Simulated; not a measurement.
# Relaxing 2H-MoTe2/1T-ZrS2 heterobilayer (75 atoms), part 2 of 2

Wanted: the relaxed structure of 2H-MoTe2/1T-ZrS2 heterobilayer (75 atoms) and its electronic structure.

Kohn-Sham DFT, PBE+D3(BJ), PAW (set soft_2, large core), plane waves.

The cell: 13 Mo, 26 Te, 12 Zr and 24 S. Sampling is at Γ alone, for a cell whose shortest periodic width is 11 Å. Spin–orbit coupling is left out.

So far. Step 3 (Relaxation): The relaxation changed the energy by -2.45 meV/atom, and atoms moved by 0.032 Å r.m.s., 0.091 Å at most.

**4. Distances and neighbours after relaxation**

Bonds before and after, by the cutoffs listed below:

| pair | bonds before | bonds after | mean before (Å) | mean after (Å) | spread before (Å) | spread after (Å) |
| --- | --- | --- | --- | --- | --- | --- |
| Te-Mo | 78 | 78 | 2.714 | 2.723 | 0.014 | 0.004 |
| S-Zr | 72 | 72 | 2.570 | 2.566 | 0.014 | 0.009 |

Normalised to the volume that the atoms fill. Pair distribution functions g(r), in bins of 0.2 Å:

| r (Å) | total | Te-Te | Te-S | Te-Mo | Te-Zr | S-S | S-Mo |
| --- | --- | --- | --- | --- | --- | --- | --- |
| 2.50 | 2.54 | 0.00 | 0.00 | 0.00 | 0.00 | 0.00 | 0.00 |
| 2.70 | 2.46 | 0.00 | 0.00 | 20.45 | 0.00 | 0.00 | 0.00 |
| 2.90 | 0.00 | 0.00 | 0.00 | 0.00 | 0.00 | 0.00 | 0.00 |
| 3.10 | 0.00 | 0.00 | 0.00 | 0.00 | 0.00 | 0.00 | 0.00 |
| 3.30 | 0.02 | 0.00 | 0.09 | 0.00 | 0.00 | 0.00 | 0.00 |
| 3.50 | 2.70 | 12.24 | 0.69 | 0.00 | 0.00 | 3.40 | 0.00 |
| 3.70 | 2.48 | 1.93 | 0.31 | 0.00 | 0.00 | 15.19 | 0.00 |
| 3.90 | 0.09 | 0.00 | 0.42 | 0.00 | 0.00 | 0.00 | 0.00 |
| 4.10 | 0.08 | 0.00 | 0.38 | 0.00 | 0.00 | 0.00 | 0.00 |
| 4.30 | 0.06 | 0.00 | 0.28 | 0.00 | 0.00 | 0.00 | 0.00 |
| 4.50 | 1.83 | 0.00 | 0.31 | 7.65 | 0.00 | 0.00 | 0.00 |
| 4.70 | 0.12 | 0.00 | 0.38 | 0.00 | 0.28 | 0.00 | 0.00 |
| 4.90 | 0.12 | 0.00 | 0.26 | 0.00 | 0.53 | 0.00 | 0.00 |
| 5.10 | 1.20 | 5.95 | 0.24 | 0.00 | 0.65 | 3.13 | 0.32 |
| 5.30 | 0.18 | 0.00 | 0.30 | 0.00 | 0.52 | 0.00 | 0.53 |
| 5.50 | 0.20 | 0.00 | 0.28 | 0.00 | 0.69 | 0.00 | 0.56 |
| 5.70 | 2.19 | 0.00 | 0.23 | 9.45 | 0.32 | 0.00 | 0.52 |
| 5.90 | 0.30 | 0.00 | 0.36 | 0.00 | 0.60 | 0.00 | 0.49 |
| 6.10 | 0.90 | 4.09 | 0.25 | 0.00 | 0.40 | 0.00 | 0.51 |
| 6.30 | 1.25 | 0.00 | 0.42 | 0.00 | 0.37 | 8.21 | 0.53 |
| 6.50 | 0.23 | 0.00 | 0.47 | 0.00 | 0.60 | 0.00 | 0.40 |
| 6.70 | 0.23 | 0.00 | 0.40 | 0.00 | 0.47 | 0.00 | 0.38 |
| 6.90 | 0.27 | 0.12 | 0.60 | 0.00 | 0.27 | 0.00 | 0.49 |
| 7.10 | 1.20 | 5.96 | 0.65 | 0.00 | 0.42 | 0.00 | 0.46 |
| 7.30 | 0.73 | 0.00 | 0.57 | 0.00 | 0.56 | 3.06 | 0.32 |
| 7.50 | 0.91 | 0.00 | 0.58 | 5.35 | 0.30 | 0.00 | 0.41 |
| 7.70 | 0.78 | 0.00 | 0.52 | 0.00 | 0.39 | 0.00 | 0.36 |
| 7.90 | 0.57 | 2.42 | 0.52 | 0.00 | 0.47 | 0.00 | 0.47 |

Bonds by pair of elements; cutoffs follow the first minimum of g(r), held within bounds set by covalent radii, and pairs that aren't listed don't count as bonded:

| pair A-B | cutoff (Å) | bonds | mean length (Å) | spread (Å) | shortest (Å) | B about A | A about B |
| --- | --- | --- | --- | --- | --- | --- | --- |
| Te-Mo | 3.42 | 78 | 2.72 | 0.004 | 2.71 | 3 | 6 |
| S-Zr | 3.28 | 72 | 2.57 | 0.009 | 2.54 | 3 | 6 |

How many atoms have how many bonded neighbours:

| element | mean | 3 | 6 |
| --- | --- | --- | --- |
| Mo | 6 | 0 | 13 |
| S | 3 | 24 | 0 |
| Te | 3 | 26 | 0 |
| Zr | 6 | 0 | 12 |

Bond angles (no mean is given where the spread exceeds 20°):

| angle | count | mean (°) | spread (°) |
| --- | --- | --- | --- |
| Te-Mo-Te | 195 | - | - |
| S-Zr-S | 180 | - | - |
| Mo-Te-Mo | 78 | 80.5 | 0.3 |
| Zr-S-Zr | 72 | 91 | 0.3 |

For some of the pairs, g(r) has its first main peak near 3.54 Å (Te-Te), 2.73 Å (Te-Mo) and 3.64 Å (S-S). With the cutoffs above, all Mo atoms have 6, all S atoms have 3, all Te atoms have 3 and all Zr atoms have 6 bonded neighbours.

**5. Single point at the relaxed geometry**

The electronic structure is read at the final geometry, in a run of its own.

Contents of input.yaml:

```yaml
crystal:
  lattice:
    - [12.6851, 0.0, 0.0]
    - [-6.34255, 10.98562, 0.0]
    - [0.0, 0.0, 23.81]
  atoms:
    - { symbol: Mo, position: [0.2571, 0.89834, 0.37028] }
    - { symbol: Te, position: [0.2054, 0.71896, 0.44671] }
    - { symbol: Te, position: [0.20456, 0.71817, 0.2943] }
    - { symbol: Mo, position: [0.33252, 0.66623, 0.37002] }
    [... 65 atom lines left out ...]
    - { symbol: Zr, position: [0.04158, 0.58797, 0.64312] }
    - { symbol: S, position: [0.20679, 0.75354, 0.70492] }
    - { symbol: S, position: [0.20841, 0.58742, 0.58243] }
    - { symbol: Zr, position: [0.04181, 0.08785, 0.64517] }
    - { symbol: S, position: [0.20919, 0.25564, 0.70519] }
    - { symbol: S, position: [0.20722, 0.08823, 0.58272] }
kpoints:
  mp_grid: { grid: [1, 1, 1] }
hamiltonian:
  xc: pbe
  dispersion: d3bj
  pseudopotentials: { kind: paw, core: large }
scf:
  occupations: { method: gaussian, width: 0.05 }
output:
  forces: true
  populations: true
  dos:
    method: { smearing: { sigma: 0.1 } }
    de: 0.1
    projected:
      site_lists:
        Mo: [Mo]
        S: [S]
        Te: [Te]
        Zr: [Zr]
        layer_1: [0, 1, 2, 3, 4, 5, 6, 7, 8, 9, 10, 11, 12, 13, 14, 15, 16, 17, 18, 19, 20, 21, 22, 23, 24, 25, 26, 27, 28, 29, 30, 31, 32, 33, 34, 35, 36, 37, 38]
        layer_2: [39, 40, 41, 42, 43, 44, 45, 46, 47, 48, 49, 50, 51, 52, 53, 54, 55, 56, 57, 58, 59, 60, 61, 62, 63, 64, 65, 66, 67, 68, 69, 70, 71, 72, 73, 74]
  eigenvalues: true
  write_density: true
  write_potential: true
  volumetric_format: npy
  elf: true
```

Launch:

```sh
$ dft run input.yaml --threads 4 --pin off --max-ram 8192MiB --backend cpu --events-out ev --progress --plain --runs-dir out
```

Numbers of over 12 decimals in the logs are rounded to 6 here.

Output:

```text
[...]
Crystal: 75 atoms, lattice volume = 3318.011 Å³
Basis set: ecut = 420 eV, 64819 PW (Γ), exchange–correlation on 180×180×320 points (8 copies of the dense FFT grid, shifted against one another)
Bands: 388, of which v1, the nominal top of the filled ones, is band 313 counted from 1 (312 counted from 0)
Symmetry: 1 space group operations
[...]
k-points: 1
[...]
SCF iter   1: F=—  HF=-264969.097928 eV  |F-HF|=—  |Δ(HF+E_count)|=         —  Δρ=3.85e-2  dr2=1.45e2  ethr=3.10e-3  ⟨swp⟩=9.0  Hψ=1966  notcnv=0  defer=4
[...]
SCF iter  17: F=-264949.068518 eV  HF=-264949.068518 eV  |F-HF|=1.51e-8  |Δ(HF+E_count)|=   3.78e-9  Δρ=2.81e-7  dr2=1.81e-8  ethr=1.60e-11  ⟨swp⟩=20.0  Hψ=3743  notcnv=0
SCF 1 converged in 17 iterations: F = -264949.068518 eV  dr2 = 1.81e-8
[...]
SCF converged after 17 iterations
Free energy (F): -264949.068518 eV
[...]
Internal energy: -264949.068290 eV  (E = F + TS)
E sigma→0 (E₀):  -264949.068404 eV
Entropy (-TS):   -0.000228 eV (-0.003 meV/atom)
Fermi energy:    2.455998 eV
[...]
--- Forces (eV/Å), atoms counted from 1 ---
  atom   1  Mo    -0.00258073     0.00605391    -0.00436503
  atom   2  Te     0.00521044     0.00080072     0.00219446
  atom   3  Te    -0.00179862     0.00180278     0.00888927
  atom   4  Mo     0.00653559     0.00433129     0.00646689
  atom   5  Te    -0.00431868     0.00390434    -0.00954749
  atom   6  Te    -0.00014050    -0.00446583     0.00425432
  atom   7  Mo     0.00864794     0.00104023     0.00527622
  atom   8  Te    -0.00648208     0.00221485     0.00305385
  atom   9  Te    -0.00252568    -0.00341966     0.00253303
  atom  10  Mo     0.00723361    -0.00269770     0.00995650
  atom  11  Te     0.00098032    -0.00303518    -0.00146367
  atom  12  Te     0.00608613     0.00165907     0.00359259
  atom  13  Mo    -0.00405897    -0.00338557     0.02045939
  atom  14  Te     0.00317369    -0.00452179    -0.01013190
[...]
atom  74  S      0.01622058     0.00001094     0.00658614
  atom  75  S     -0.00605751    -0.01223356     0.00610131
  max |Σ_I F_I| component: 5.98e-5 eV/Å
--- Band table (eV) ---
[...]
--- Löwdin populations: 75 sites ---
  site symbol       q [e]
     0     Mo     14.0471
     1     Te      5.8590
     2     Te      5.8768
[...]
74      S      6.3760
  spilling = 0.006497 (of n_electrons = 626.000000)
```

The job ended after 65 s (4 threads of Arm Neoverse V2, shared host; peak memory 4.1 GiB; 4.2 min of CPU time).

Numbers from this run:

* free energy: -264949.0685 eV
* free energy per atom: -3532.6542 eV/atom
* SCF cycles: 17
* r.m.s. force component: 0.01012 eV/Å
* longest force: 0.0483 eV/Å
* Fermi energy: 2.456 eV
* gap (highest filled to lowest empty level): 0.2527 eV
* spilling of the projection: 0.006497

Löwdin charges by element (they lack the spilled electrons, 0.054 e an atom on average):

| element | coordination | atoms | mean charge (e) | spread | least | most |
| --- | --- | --- | --- | --- | --- | --- |
| Mo | all | 13 | -0.0482 | 0.0018 | -0.0516 | -0.0459 |
| S | all | 24 | -0.357 | 0.0147 | -0.377 | -0.338 |
| Te | all | 26 | 0.134 | 0.0129 | 0.119 | 0.156 |
| Zr | all | 12 | 0.814 | 0.001 | 0.812 | 0.816 |

By region:

| region | atoms | mean length of the force (eV/Å) |
| --- | --- | --- |
| layer 1 | 39 | 0.01 |
| layer 2 | 36 | 0.021 |

Density of states as counts of states in windows of 1 eV (from the Fermi level), total and the larger projections:

| from (eV) | to (eV) | total | layer 1 | layer 2 | Te p | S p | Mo d | Zr d |
| --- | --- | --- | --- | --- | --- | --- | --- | --- |
| -18 | -14 | 0.0 | 0.0 | 0.0 | 0.0 | 0.0 | 0.0 | 0.0 |
| -14 | -13 | 2.0 | 0.0 | 2.0 | 0.0 | 0.0 | 0.0 | 0.0 |
| -13 | -12 | 45.8 | 2.3 | 43.4 | 0.1 | 0.3 | 0.0 | 4.3 |
| -12 | -11 | 18.3 | 15.9 | 2.4 | 0.9 | 0.0 | 0.4 | 0.0 |
| -11 | -10 | 33.8 | 33.7 | 0.1 | 1.1 | 0.0 | 3.4 | 0.0 |
| -10 | -9 | 0.1 | 0.1 | 0.0 | 0.0 | 0.0 | 0.0 | 0.0 |
| -9 | -6 | 0.0 | 0.0 | 0.0 | 0.0 | 0.0 | 0.0 | 0.0 |
| -6 | -5 | 15.6 | 8.9 | 6.6 | 6.5 | 4.1 | 1.3 | 1.7 |
| -5 | -4 | 54.2 | 23.3 | 30.5 | 16.9 | 21.5 | 5.1 | 6.8 |
| -4 | -3 | 76.8 | 32.0 | 44.0 | 18.7 | 30.2 | 9.9 | 11.9 |
| -3 | -2 | 67.1 | 28.1 | 38.2 | 16.6 | 30.5 | 10.8 | 6.6 |
| -2 | -1 | 66.6 | 46.1 | 19.4 | 26.0 | 18.8 | 18.4 | 0.4 |
| -1 | 0 | 44.9 | 40.0 | 4.1 | 17.1 | 3.5 | 22.0 | 0.6 |
| 0 | 1 | 11.6 | 1.2 | 10.0 | 0.4 | 1.2 | 0.8 | 8.5 |
| 1 | 2 | 57.3 | 27.3 | 28.2 | 7.8 | 6.2 | 18.7 | 21.5 |
| 2 | 3 | 75.9 | 41.4 | 31.7 | 16.2 | 4.7 | 23.7 | 26.3 |

The stored curve holds about 425 of the 626 electrons; the rest, give or take the few that broadening carries across the Fermi level, lie in deeper levels below its range.

The levels nearest the highest filled one (over half full), pooled over k-points and spins:

| level less the highest filled one (eV) | occupation |
| --- | --- |
| -0.039 | 2 |
| -0.0363 | 2 |
| -0.0313 | 2 |
| -0.0066 | 2 |
| -0.0053 | 2 |
| 0 | 2 |
| 0.253 | 0 |
| 0.254 | 0 |
| 0.255 | 0 |
| 0.799 | 0 |
| 0.800 | 0 |
| 1.17 | 0 |

Planar average of the electrostatic potential energy along the normal, with the Fermi level as zero, after a running mean with a triangular window 4 Å wide at its base:

| height (Å) | potential energy (eV) |
| --- | --- |
| 0.0 | 5.16 |
| 0.7 | 5.13 |
| 1.3 | 5.10 |
| 2.1 | 5.07 |
| 2.7 | 5.03 |
| 3.4 | 4.97 |
| 4.0 | 4.82 |
| 4.8 | 3.89 |
| 5.4 | 2.09 |
| 6.1 | -1.23 |
| 6.7 | -4.01 |
| 7.4 | -6.81 |
| 8.2 | -8.32 |
| 8.8 | -8.85 |
| 9.5 | -8.16 |
| 10.1 | -6.94 |
| 10.9 | -4.23 |
| 11.5 | -1.67 |
| 12.2 | 0.48 |
| 12.8 | 0.36 |
| 13.5 | -2.51 |
| 14.1 | -5.62 |
| 14.9 | -8.47 |
| 15.5 | -9.07 |
| 16.2 | -7.05 |
| 17.0 | -3.32 |
| 17.6 | 0.13 |
| 18.3 | 3.26 |
| 18.9 | 4.68 |
| 19.6 | 5.28 |
| 20.2 | 5.32 |
| 21.0 | 5.30 |
| 21.6 | 5.27 |
| 22.3 | 5.24 |
| 22.9 | 5.21 |
| 23.7 | 5.17 |

Valence density in the ca plane at fractional y = 0.420, with atoms of Mo and Te and Zr and S within 0.2 Å of it. It is the smooth field of the valence electrons, not physical close to the nuclei.

Ten steps, logarithmic in the rise over the least value, from '0' (0.0 e/Å³) to '9' (6.3 e/Å³), each cell a mean:
```
00000000000000124432344323443234431122333223
00000000000000013444444323344444321245555422
00000000000000011233333222333333212356456432
00000000000000000112222222222221111356566432
00000000000000001122222222222221111234555433
00000000000000011233333222333333210112334677
00000000000000012344444333444443210001136888
00000000000000012344444444444443210001136888
00000000000000001233333344333332110001123566
00000000000000000112222222222221100001111223
00000000000000000112222222222211100000111123
00000000000000001122222222222221100001111123
00000000000000001122234566433221100123333223
00000000000000000112336899743221101245555422
00000000000000000112347999843221111356456432
00000000000000001223335777543322111356566432
00000000000000012344443333344443211234555433
00000000000000013444443323344444321112334677
00000000000000012444444333444444321001136888
00000000000000011334444565444433210001136888
00000000000000001122334787543322100001123566
00000000000000001223334566433322100001111223
00000000000000012344444444444444310000111123
00000000000000123443344333444334421001111123
```
Columns run along c (16.0 Å, from fractional 0.00 to 0.67 of the cell), rows up along a (12.7 Å). Atoms in or near the plane, at fractional coordinates: Mo at (0.37, 0.41), Te at (0.45, 0.98), Te at (0.29, 0.98), Zr at (0.64, 0.21), S at (0.58, 0.38), Zr at (0.64, 0.71), S at (0.58, 0.87).

ELF in the ca plane at fractional y = 0.420, with atoms of Mo and Te and Zr and S within 0.2 Å of it. It is the smooth field of the valence electrons, not physical close to the nuclei.

Values, 13 rows by 16 columns, each cell a mean:
```
0.51 0.55 0.33 0.53 0.62 0.61 0.43 0.71 0.41 0.50 0.66 0.43 0.07 0.00 0.00 0.00
0.51 0.40 0.28 0.45 0.50 0.22 0.78 0.40 0.65 0.12 0.05 0.01 0.00 0.00 0.00 0.00
0.38 0.31 0.29 0.34 0.37 0.14 0.58 0.74 0.44 0.14 0.07 0.02 0.00 0.00 0.00 0.00
0.79 0.55 0.24 0.69 0.81 0.46 0.06 0.17 0.59 0.53 0.06 0.02 0.00 0.00 0.00 0.00
0.61 0.37 0.21 0.49 0.59 0.25 0.03 0.09 0.44 0.48 0.52 0.29 0.04 0.00 0.00 0.00
0.18 0.20 0.25 0.19 0.15 0.04 0.01 0.05 0.19 0.68 0.60 0.78 0.22 0.01 0.00 0.00
0.26 0.22 0.28 0.23 0.21 0.05 0.19 0.37 0.28 0.68 0.70 0.70 0.17 0.01 0.00 0.00
0.22 0.42 0.65 0.29 0.16 0.08 0.75 0.61 0.58 0.24 0.28 0.12 0.01 0.00 0.00 0.00
0.54 0.41 0.45 0.46 0.50 0.19 0.74 0.60 0.55 0.09 0.05 0.01 0.00 0.00 0.00 0.00
0.72 0.63 0.32 0.70 0.78 0.55 0.23 0.42 0.54 0.36 0.08 0.02 0.00 0.00 0.00 0.00
0.72 0.49 0.35 0.60 0.71 0.37 0.03 0.11 0.59 0.54 0.16 0.06 0.00 0.00 0.00 0.00
0.41 0.31 0.47 0.34 0.37 0.11 0.03 0.08 0.17 0.56 0.79 0.61 0.13 0.01 0.00 0.00
0.57 0.58 0.28 0.60 0.66 0.65 0.03 0.07 0.24 0.69 0.48 0.81 0.25 0.01 0.00 0.00
```
Columns run along c (16.0 Å, from fractional 0.28 to 0.95 of the cell), rows up along a (12.7 Å). Atoms in or near the plane, at fractional coordinates: Mo at (0.37, 0.41), Te at (0.45, 0.98), Te at (0.29, 0.98), Zr at (0.64, 0.21), S at (0.58, 0.38), S at (0.70, 0.54), Zr at (0.64, 0.71), S at (0.58, 0.87), S at (0.71, 0.04).

Mean Löwdin charges: Mo -0.05, S -0.36, Te +0.13, Zr +0.81 e (they miss 0.65 % of the electrons, so they add up to more than the cell's charge). Just under the Fermi level the largest share is Mo d (63 % of the projected weight), just over it Zr d (62 % of the projected weight). The potential slopes across the vacuum by 0.047 eV/Å: the slab bears a dipole, and with periodic images along the normal there is no flat vacuum level to read.

The surroundings of S51, picked at random, nearest first, numbered as they follow in the input and with coordinates relative to it.

| atom | x | y | z | distance (Å) | bonds | Löwdin charge (e) |
| --- | --- | --- | --- | --- | --- | --- |
| S51 | 0.00 | 0.00 | 0.00 | 0.00 | 3 | -0.37 |
| Zr49 | -2.11 | 0.02 | 1.44 | 2.56 | 6 | 0.82 |
| Zr55 | 1.05 | -1.81 | 1.49 | 2.57 | 6 | 0.81 |
| Zr58 | 1.05 | 1.86 | 1.45 | 2.59 | 6 | 0.81 |
| Te26 | 1.09 | 0.90 | -3.26 | 3.56 | 3 | 0.15 |
| S47 | -1.08 | -1.81 | 2.91 | 3.59 | 3 | -0.34 |
| S50 | -1.06 | 1.85 | 2.90 | 3.60 | 3 | -0.34 |
| S56 | 2.09 | 0.04 | 2.93 | 3.60 | 3 | -0.34 |
| S60 | 3.15 | 1.84 | -0.01 | 3.65 | 3 | -0.37 |
| S48 | 0.01 | -3.65 | 0.01 | 3.65 | 3 | -0.37 |
| S57 | 3.17 | -1.83 | 0.07 | 3.66 | 3 | -0.36 |
| S75 | -3.19 | -1.80 | -0.01 | 3.66 | 3 | -0.38 |
| S42 | -3.17 | 1.86 | -0.01 | 3.68 | 3 | -0.38 |
| S54 | 0.01 | 3.70 | 0.00 | 3.70 | 3 | -0.37 |

The column of bonds counts only the pairs Te-Mo within 3.42 Å, S-Zr within 3.28 Å; other neighbours, such as metal atoms beside each other in a compound, aren't counted, and periodic images can show an atom twice.

**6. A run with a doubtful setting**

The input is spoilt on purpose; the run shows how that looks.

input.yaml, the sections that differ from step 5:

```yaml
crystal:
  lattice:
    - [12.6851, 0.0, 0.0]
    - [-6.34255, 10.98562, 0.0]
    - [0.0, 0.0, 23.81]
  atoms:
    [... the 75 atom lines of step 2 ...]
scf:
  occupations: { method: gaussian, width: 0.05 }
  max_iter: 50
output:
  forces: true
basis:
  ecutwfc: "40 Ry/bohr"
# kpoints, hamiltonian: as in step 5
```

Output:

```text
Error: YAML parse error: error: line 94 column 12: unknown unit factor `Ry/bohr`
  --> <input>:94:12
   |
92 |   forces: true
93 | basis:
94 |   ecutwfc: "40 Ry/bohr"
   |            ^ unknown unit factor `Ry/bohr`
```

Wall time 0.02 s (4 threads); peak memory 0.023 GiB.

The program refused the input before any cycle.

The program's message: “Error: YAML parse error: error: line 94 column 12: unknown unit factor `Ry/bohr`”

The fault in the input: a cutoff in the wrong unit (basis.ecutwfc = "40 Ry/bohr"). The fix is to take out basis.ecutwfc.

**7. Results**

| Item | Value |
| --- | --- |
| energy change in the relaxation | -2.454 meV/atom |
| r.m.s. displacement | 0.032 Å |
| largest displacement | 0.091 Å |
| free energy per atom | -3532.6542 eV/atom |
| r.m.s. force component | 0.01012 eV/Å |
| gap (highest filled to lowest empty level) | 0.2527 eV |
| wall time of the 3 DFT runs | 3.6 min |

What this shows: Relaxation lowers the energy by 2.45 meV/atom and moves atoms by 0.032 Å r.m.s.; the r.m.s. force component goes from 0.15 to 0.010 eV/Å. By the final cutoffs no bond was broken or made. First to last step the energy falls by 0.184 eV; the largest move, 0.09 Å, is that of S57. The Te-Mo bonds change most in mean length: from 2.714 Å (spread 0.014) to 2.723 Å (spread 0.004). With the cutoffs above, all Mo atoms have 6, all S atoms have 3, all Te atoms have 3 and all Zr atoms have 6 bonded neighbours. Between filled and empty levels lie 0.253 eV at Γ alone; the mesh holds the band edges only if they fold onto it, so the gap at this level can be narrower or closed.

**Limits.** The slab bears a dipole and has periodic images along its normal, so a spurious field crosses the vacuum.

[Logs are printed without paths, hosts, clocks, repeated set-up lines and the standing remarks that a program may print on its own settings, such as how far it seeks lower states.]

[Hosts, paths, dates, database ids (printed as entryN), source tags and the programs' standing remarks are cut or masked in the printed files.]
